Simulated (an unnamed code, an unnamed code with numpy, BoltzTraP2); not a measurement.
# CeBeN2 (invented, started as alpha-NaFeO2): deformation potentials from strained cells, part 2 of 2

Aim: how do the band edges of CeBeN2 (invented, started as alpha-NaFeO2) move and split under small strains? The cell was relaxed beforehand at this level; its volume lies 17.8 % over that of the starting entry.

unnamed code; DFT LDA, scalar-relativistic, plane waves, PAW.

So far. Step 5 (Strained cell: uniform, -0.5 %): The pressure is 2.60 GPa.

**8. Strained cell: along z, +0.5 % (continued)**

From the run's Fermi level; bands 1 to 12 are filled. Levels at the listed points:

| k1 | k2 | k3 | band 10 (eV) | band 11 (eV) | band 12 (eV) | band 13 (eV) | band 14 (eV) | band 15 (eV) |
| --- | --- | --- | --- | --- | --- | --- | --- | --- |
| -0.3819 | 0.4812 | 0.4812 | -2.544 | -2.348 | -1.887 | 0.3471 | 0.8821 | 0.9262 |
| 0.4812 | -0.3819 | 0.4812 | -2.544 | -2.348 | -1.887 | 0.3471 | 0.8821 | 0.9262 |
| 0.4812 | 0.4812 | -0.3819 | -2.544 | -2.348 | -1.887 | 0.3471 | 0.8821 | 0.9262 |
| 0 | 0 | 0.5 | -4.061 | -1.043 | -0.2751 | 0.6966 | 0.7912 | 0.9486 |
| 0 | 0.5 | 0 | -4.061 | -1.043 | -0.2751 | 0.6966 | 0.7912 | 0.9486 |
| 0.5 | 0 | 0 | -4.061 | -1.043 | -0.2751 | 0.6966 | 0.7912 | 0.9486 |

**9. Strained cell: along z, -0.5 %**

The opposite sign, so that central differences cancel the even orders.

Contents of input.yaml:

```yaml
crystal:
  lattice:
    - [1.6899167998, 0.9756737649, 4.5142671628]
    - [-1.6899167998, 0.9756737649, 4.5142671628]
    - [0.0, -1.951347993, 4.5142670636]
  atoms:
    - { symbol: Be, position: [1.0, 0.0, 0.0] }
    - { symbol: Ce, position: [0.5, 0.5, 0.5] }
    - { symbol: "N", position: [0.2585030406, 0.2585030406, 0.2585030406] }
    - { symbol: "N", position: [0.7414969594, 0.7414969594, 0.7414969594] }
kpoints:
  mp_grid: { grid: [9, 9, 9] }
hamiltonian:
  xc: lda
scf:
  occupations: { method: gaussian, width: 0.01 }
  n_extra_bands: 7
output:
  forces: true
  stress: true
  eigenvalues: true
  eigenstates:
    kpoints:
      - [-0.381889142, 0.481181019, 0.481181019]
      - [0.481181019, -0.381889142, 0.481181019]
      - [0.481181019, 0.481181019, -0.381889142]
      - [0.0, 0.0, 0.5]
      - [0.0, 0.5, 0.0]
      - [0.5, 0.0, 0.0]
  write_potential: true
  volumetric_format: npy
relax:
  adjacent_minimum: "off"
  f_tol: 0.002
  max_steps: 30
```

On the command line:

```bash
> dft run input.yaml --threads 2 --pin off --max-ram 5120MiB --backend cpu --events-out ev --progress --plain --runs-dir out
```

Numbers of over 12 decimals in the logs are rounded to 6 here.

The log of the run:

```text
[...]
Crystal: 4 atoms, lattice volume = 44.659 Å³
Basis set: ecut = 420 eV, 885 PW (Γ), FFT grids on a1−a2, a2, −a2+a3
Bands: 19, of which v1, the nominal top of the filled ones, is band 12 counted from 1 (11 counted from 0)
Symmetry: 12 space group operations
[...]
k-points: 85 of 729
[...]
--- Relaxed structure (3 steps of the walk, 3 accepted, 0 SCFs on fresh bases) ---
  F+E_penalty+E_count = -7236.27388315 eV   max|allowed force component| = 2.513e-5 eV/Å
  atoms:
    - { symbol: Be, position: [1.0, 5.551115123125783e-17, -5.551115123125783e-17] }
    - { symbol: Ce, position: [0.5, 0.5, 0.5] }
    - { symbol: N, position: [0.258679, 0.258679, 0.258679] }
    - { symbol: N, position: [0.741321, 0.741321, 0.741321] }
[key lines of the parts left out:]
SCF converged after 6 iterations
Free energy (F): -7236.273883 eV
Fermi energy:    13.413887 eV
P = ⅓ Tr σ = 0.6840 GPa (6.840 kbar)
```

Run time: 6.3 s. Hardware: 2 threads of Arm Neoverse V2, shared host; peak memory 0.37 GiB; 12 s of CPU time.

From the run's Fermi level; bands 1 to 12 are filled. Levels at the listed points:

```
     k1       k2       k3  band 10 (eV)  band 11 (eV)  band 12 (eV)  band 13 (eV)  band 14 (eV)  band 15 (eV)
-0.3819   0.4812   0.4812        -2.576        -2.394        -1.858        0.3528        0.8948          0.94
 0.4812  -0.3819   0.4812        -2.576        -2.394        -1.858        0.3528        0.8948          0.94
 0.4812   0.4812  -0.3819        -2.576        -2.394        -1.858        0.3528        0.8948          0.94
      0        0      0.5        -4.094        -1.039       -0.2803        0.7138        0.8023        0.9735
      0      0.5        0        -4.094        -1.039       -0.2803        0.7138        0.8023        0.9735
    0.5        0        0        -4.094        -1.039       -0.2803        0.7138        0.8023        0.9735
```

**10. Deformation potentials**

Levels of different cells share no zero. Differences between bands need none; single edges are taken against no reference.

This step: DFT LDA, scalar-relativistic, plane waves, PAW (unnamed code with numpy post-processing).

Numbers from this step:

| Quantity | Value |
| --- | --- |
| longitudinal constants | 214.7, 214.7, 175 GPa, along x, y and z of the run's Cartesian frame, ions relaxed |
| modulus for uniform scaling (Voigt) | 168.2 GPa |
| volume deformation potential of the gap | 2.998 eV, dE_gap/dlnV |

Central differences at +-0.005; hydro per unit volume strain; mean over a degenerate set; potential at the nuclei: smooth potential under a Gaussian of 0.2 Å, mean over atoms; neither reference gives absolute potentials. Deformation, by row:

| strain | band | point | kx (Å⁻¹) | ky (Å⁻¹) | kz (Å⁻¹) | dE/d(strain), from the electrostatic potential at the nuclei (eV) | the same from the deepest semicore band (eV) | lowest branch less the mean (eV) | highest branch less the mean (eV) |
| --- | --- | --- | --- | --- | --- | --- | --- | --- | --- |
| hydro | conduction | (0.38,0.52,0.52) | 0.255 | 0.147 | -0.655 | - | - | - | - |
| hydro | valence | L | 0 | 1.073 | -0.231 | - | - | - | - |
| xx | conduction | (0.38,0.52,0.52) | 0.255 | 0.147 | -0.655 | - | - | - | - |
| xx | valence | L | 0 | 1.073 | -0.231 | - | - | - | - |
| zz | conduction | (0.38,0.52,0.52) | 0.255 | 0.147 | -0.655 | - | - | - | - |
| zz | valence | L | 0 | 1.073 | -0.231 | - | - | - | - |

One per cent more volume, by uniform scaling, moves the gap of 0.63 eV by +30 meV.

**11. Outcome**

- longitudinal constants: 214.7, 214.7, 175 GPa, along x, y and z of the run's Cartesian frame, ions relaxed
- modulus for uniform scaling (Voigt): 168.2 GPa
- volume deformation potential of the gap: 2.998 eV, dE_gap/dlnV

In words: The gap changes by 3.00 eV per unit of uniform volume strain; no pressure coefficient is given, since the simple scheme used here fails for monoclinic and triclinic cells, for very soft cells and where levels near the edge can cross. Uniform shrinking of the cell narrows the gap. Differences between bands need no reference. Shifts of a single edge depend on the reference, and the one used here is not absolute. Spin–orbit coupling is left out, which can shift and split bands of the heavier elements. The run has no spin, although the cell holds d or f elements that can carry moments. The structure was built on a prototype and is not known to exist; its stability against other structures was not tested. A zone-centre mode is imaginary: this structure is unstable and would distort. An elastic constant combination is negative: this structure is mechanically unstable. A valley off the symmetry points is so flat that its masses mean little at room temperature.

[Launcher and loader lines and one remark on files are left out of these logs.]

[Logs are printed without paths, hosts, clocks, repeated set-up lines and the standing remarks that a program may print on its own settings, such as how far it seeks lower states.]

[Hosts, paths, dates, database ids (printed as entryN), source tags and the programs' standing remarks are cut or masked in the printed files.]
